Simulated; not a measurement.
# Quasiparticle gap of NaScSe2 (I-III-VI2 or I-V-VI2 ordering, started on the rocksalt lattice) (P4/nmm), part 3 of 3

Wanted: the gap of NaScSe2 (I-III-VI2 or I-V-VI2 ordering, started on the rocksalt lattice) (P4/nmm) with a many-body correction, and the time that it takes.

PBE, then G0W0 on it, plane waves, PAW. Known limits of the many-body steps: finite bands, screening cutoff and k mesh; no spin-orbit coupling in G0W0.

So far. Step 3 (Bands along the symmetry lines): Over mesh and path the gap is 0.201 eV, from k = (0.000, 0.400, 0.000) to k = Γ. The least direct gap found is 0.211 eV, at k = Γ. Step 4 (One-shot GW): Over 9 of 12 irreducible mesh points the G0W0 gap is 1.594 eV, direct, at k = Γ. The PBE gap of this run on the mesh is 0.210 eV. The relaxed cell has a = 4.013, c = 11.700 Å (conventional setting).

The structure was built from a prototype and need not be the compound's stable phase.

In doubt: masses and optical values from hybrid runs of this build are listed as unsure (in some of the runs), which bears on the screening that GW takes from such a start.

## Step 5: Spin-orbit coupling

This run has two-component orbitals with spin-orbit coupling.

This step: DFT, PBE with spin-orbit coupling, plane waves, PAW.

Input file input.yaml:

```yaml
crystal:
  lattice:
    - [4.0127046193, 0.0, 0.0]
    - [0.0, 4.0127046193, 0.0]
    - [0.0, 0.0, 11.6996061728]
  atoms:
    - { symbol: Na, position: [0.5, 0.0, 0.8880275922] }
    - { symbol: Se, position: [0.5, 0.0, 0.1513099222] }
    - { symbol: Na, position: [0.0, 0.5, 0.1119724078] }
    - { symbol: Se, position: [0.0, 0.5, 0.3944215244] }
    - { symbol: Sc, position: [0.5, 0.0, 0.3611485086] }
    - { symbol: Se, position: [0.5, 0.0, 0.6055784756] }
    - { symbol: Sc, position: [0.0, 0.5, 0.6388514914] }
    - { symbol: Se, position: [0.0, 0.5, 0.8486900778] }
kpoints:
  mp_grid: { grid: [6, 6, 2] }
  band_path:
    path:
      - [0.0, 0.0, 0.0]
      - [0.0, 0.5, 0.0]
      - [0.5, 0.5, 0.0]
      - [0.0, 0.0, 0.5]
      - [0.0, 0.5, 0.5]
      - [0.5, 0.5, 0.5]
      - [0.0, 0.4, 0.0]
    npoints: 1
hamiltonian:
  xc: pbe
scf:
  occupations: { method: fermi_dirac, width: 0.02 }
  n_extra_bands: 12
magnetization:
  noncollinear: true
  spin_orbit: true
output:
  eigenvalues: true
  forces: true
  stress: true
```

Started as:

```sh
> dft run input.yaml --threads 4 --pin off --max-ram 17510MiB --backend cpu --events-out ev --progress --plain --runs-dir out
```

Numbers of over 12 decimals in the logs are rounded to 6 here.

The log of the run:

```text
[...]
non-collinear run that drives no moment, with spin-orbit: no starting moment large enough to seed its density (crystal.atoms[].spin), no starting occupations that ask for one, no magnetisation constraint and no magnetic field, so the semilocal B_xc is pinned to zero
Crystal: 8 atoms, lattice volume = 188.385 Å³
Basis set: ecut = 420 eV, 3687 PW (Γ), exchange–correlation on 54×54×160 points (8 copies of the dense FFT grid, shifted against one another)
Bands: 116, of which v1, the nominal top of the filled ones, is band 104 counted from 1 (103 counted from 0)
Symmetry: 16 space group operations + 16 with time reversal
[...]
k-points: 20 of 72
Projection manifold: j_resolved (fully-relativistic pseudo-atomic orbitals)
[...]
SCF iter   1: F=—  HF=-29136.913534 eV  |F-HF|=—  |Δ(HF+E_count)|=         —  Δρ=5.94e-2  dr2=1.58e1  dr2_m=0.00e0 (ungated)  ethr=3.10e-3  |M|=0.00e0 ∫|m|=0.00e0 μB  |m|>n=0.0e0 m-floor=0.0e0 τ_xc=0.0e0  β_m=0.30  ⟨swp⟩=6.0  Hψ=5711  notcnv=0
[...]
spin=Noncollinear: Resta preconditioning applied to the charge; magnetization (m_x, m_y, m_z) channels mix plain (no charge-response kernel on spin).
SCF iter   2: F=—  HF=-29134.650983 eV  |F-HF|=—  |Δ(HF+E_count)|=    2.26e0  Δρ=3.39e-2  dr2=6.42e0  dr2_m=0.00e0 (ungated)  ethr=3.10e-3  |M|=0.00e0 ∫|m|=0.00e0 μB  |m|>n=0.0e0 m-floor=0.0e0 τ_xc=0.0e0  β_m=0.46  ⟨swp⟩=2.5  Hψ=1925  notcnv=0  defer=92
[...]
site 3: m = (+0.0000, +0.0000, +0.0000) μB, |m| = 0.0000 μB  (R = 1.18 Å)
  site 4: m = (+0.0000, +0.0000, +0.0000) μB, |m| = 0.0000 μB  (R = 1.01 Å)
  site 5: m = (+0.0000, +0.0000, +0.0000) μB, |m| = 0.0000 μB  (R = 1.18 Å)
  site 6: m = (+0.0000, +0.0000, +0.0000) μB, |m| = 0.0000 μB  (R = 1.01 Å)
  site 7: m = (+0.0000, +0.0000, +0.0000) μB, |m| = 0.0000 μB  (R = 1.01 Å)
Free energy (F): -29132.968734 eV
[...]
Internal energy: -29132.968280 eV  (E = F + TS)
E sigma→0 (E₀):  -29132.968507 eV
Entropy (-TS):   -0.000453 eV (-0.057 meV/atom)
Fermi energy:    6.940710 eV
[...]
--- Forces (eV/Å), atoms counted from 1 ---
  atom   1  Na     0.00000000     0.00000000    -0.00002727
  atom   2  Se    -0.00000000     0.00000000    -0.00541159
  atom   3  Na    -0.00000000     0.00000000     0.00002727
  atom   4  Se    -0.00000000     0.00000000     0.00018912
  atom   5  Sc     0.00000000     0.00000000     0.00901052
  atom   6  Se     0.00000000     0.00000000    -0.00018912
  atom   7  Sc    -0.00000000     0.00000000    -0.00901052
  atom   8  Se     0.00000000     0.00000000     0.00541159
  max |Σ_I F_I| component: 0.00e0 eV/Å
--- Stress (GPa, compression-positive) ---
       -0.023634       0.000000       0.000000
        0.000000      -0.023634      -0.000000
        0.000000      -0.000000       0.038199
  P = ⅓ Tr σ = -0.0030 GPa (-0.030 kbar)
--- Band table (eV; the first three rows and the last of 20) ---
  k-point 0: bands = [... 100 lower, 6.7459, 6.7459, 6.8951, 6.8951, 6.9985, 6.9985, 7.4647, 7.4647, ... 8 higher]
  k-point 1: bands = [... 100 lower, 6.7382, 6.7382, 6.7388, 6.7388, 6.9989, 6.9989, 7.4639, 7.4639, ... 8 higher]
  k-point 2: bands = [... 100 lower, 6.6046, 6.6046, 6.8026, 6.8026, 7.6119, 7.6119, 7.9295, 7.9295, ... 8 higher]
  k-point 19: bands = [... 100 lower, 5.6812, 5.6812, 5.6812, 5.6812, 8.7197, 8.7197, 8.7197, 8.7197, ... 8 higher]
[key lines of the parts left out:]
SCF converged after 11 iterations
Magnetization: |M| = 0.0000 μB,  M = (+0.0000, +0.0000, +0.0000) μB
```

It took 54 s on 4 threads of Arm Neoverse V1, shared host; peak memory 1.8 GiB; 3.5 min of CPU time.

This step gave:

| Property | Result |
| --- | --- |
| pressure | -0.003023 GPa |
| gap | 0.1034 eV |
| valence top at | Γ |
| conduction bottom at | Γ |
| least direct gap | 0.1034 eV |

Over mesh and listed points the gap is 0.103 eV, direct, at k = Γ. PBE+SOC against PBE: 0.103 − 0.201 = −0.098 eV. Mesh, set of files and cutoff are the same, but the valence top lies at another k point, so this need not be the shift of one pair of states. The spin-orbit run sees mesh and listed points alone, so its gap is an upper bound: the coupling can move an edge off these points, and the change over the zone, its sign included where it is small, is not known.

## Step 6: The runs together

Each gap is the least one over the points named; times are wall times on shared hosts, not benchmarks. A G0W0 time includes the run's own self-consistent start. Runs with listed points see these and the mesh alone, so an edge that moves elsewhere is missed. Rows marked * are further runs, not shown as steps, whose inputs differ from the G0W0 step on the same start in the columns given; solver thresholds can differ too.

| level | mesh | files, cutoff | bands summed, screening | points | gap (eV) | valence top | conduction bottom | least direct gap (eV) | time |
| --- | --- | --- | --- | --- | --- | --- | --- | --- | --- |
| PBE | 6×6×2 | soft_2 PAW, 420 eV | - | mesh and path | 0.201 | (0.000, 0.400, 0.000) | Γ | 0.211 | 10 s |
| PBE+SOC | 6×6×2 | soft_2 PAW, 420 eV | - | mesh and listed points | 0.103 | Γ | Γ | 0.103 | 54 s |
| G0W0@PBE* | 4×4×2 | soft_2 PAW, 420 eV | 194, 48 eV | 9 of 12 irreducible mesh points | 1.380 | Γ | Γ | 1.380 | 60 s |
| G0W0@PBE | 4×4×2 | soft_2 PAW, 420 eV | 614, 120 eV | 9 of 12 irreducible mesh points | 1.594 | Γ | Γ | 1.594 | 15 min |

## Step 7: What came out

| Quantity | Value |
| --- | --- |
| PBE gap over mesh and path | 0.201 eV, from k = (0.000, 0.400, 0.000) to k = Γ |
| G0W0@PBE gap over 9 of 12 irreducible mesh points | 1.594 eV, direct, at k = Γ |
| PBE+SOC gap over mesh and listed points | 0.103 eV |
| GW settings | 4×4×2 mesh, 562 empty bands, screening to 120 eV |
| known limits | finite bands, screening cutoff and k mesh; no spin-orbit coupling in G0W0 |

Over 9 of 12 irreducible mesh points the G0W0 gap is 1.594 eV, direct, at k = Γ. The PBE gap of this run on the mesh is 0.210 eV. The two states that bound the G0W0 gap lie that far apart at the start, so the correction of the gap is 1.594 − 0.210 = +1.384 eV. The valence state moves by 6.113 − 6.787 = −0.674 eV and the conduction state by 7.707 − 6.997 = +0.710 eV, on the run's own scale; with 194 bands the edge states move by −0.160 and +1.009 eV, so the split between the edges depends on the bands and cutoff. Over mesh and path, PBE puts the valence top at k = (0.000, 0.400, 0.000), where no G0W0 correction was computed. The G0W0 gap over the whole zone is therefore not known from this run; at its settings it can only be equal to or under the 1.594 eV found, and no correction is carried over from another point. For the start itself the gap is 0.201 eV over mesh and path and 0.210 eV on the mesh of the G0W0 run, in runs that differ in mesh (6×6×2 and 4×4×2) and occupations. From 194 bands and 48 eV to 614 bands and 120 eV the gap moves by 1.594 − 1.380 = +0.214 eV; bands and screening cutoff rise together, so their parts are not told apart. Two runs can't test a law of convergence, so the limit is not known. G0W0 on other starts in this series, not shown as steps and not all at these settings: 1.549 eV on HSE06 (4×4×2, soft_2 PAW, 313 bands, 72 eV). PBE+SOC against PBE: 0.103 − 0.201 = −0.098 eV. Mesh, set of files and cutoff are the same, but the valence top lies at another k point, so this need not be the shift of one pair of states. The spin-orbit run sees mesh and listed points alone, so its gap is an upper bound: the coupling can move an edge off these points, and the change over the zone, its sign included where it is small, is not known. What spin-orbit coupling does to the G0W0 levels was not computed, so no sum with the G0W0 gap is formed. The G0W0 runs are scalar-relativistic. No pair of G0W0 runs that differ in the mesh alone is shown (4×4×2 is a supercell whose nearest images lie 16 Å apart), so the error from the mesh is not known here. G0W0 is shown with one set of atomic data (soft_2 PAW), so the error from the files is not known here.

[Paths, hosts, dates, memory and timing lines, banners, echoed tables and standing remarks are left out of the program output.]

[Logs are printed without paths, hosts, clocks, repeated set-up lines and the standing remarks that a program may print on its own settings, such as how far it seeks lower states.]

[Runs of the session that timed out or met a known fault of the program may be left out.]

[Cells called generated may have been cut or substituted from an entry of the Crystallography Open Database or the Materials Project.]

[Hosts, paths, dates, database ids (printed as entryN), source tags and the programs' standing remarks are cut or masked in the printed files.]

[Where an RPA ε∞ is given, it is that of the G0W0 mesh and is not shown converged in it. Names of k-points follow the symmetry that the program found, which can be lower than the space group named. Band edges on a path are those of the sampled points; other points can move an edge, and change direct to indirect where valleys lie close.]

[Hybrid gaps are those of their k-mesh and are not shown converged in it.]
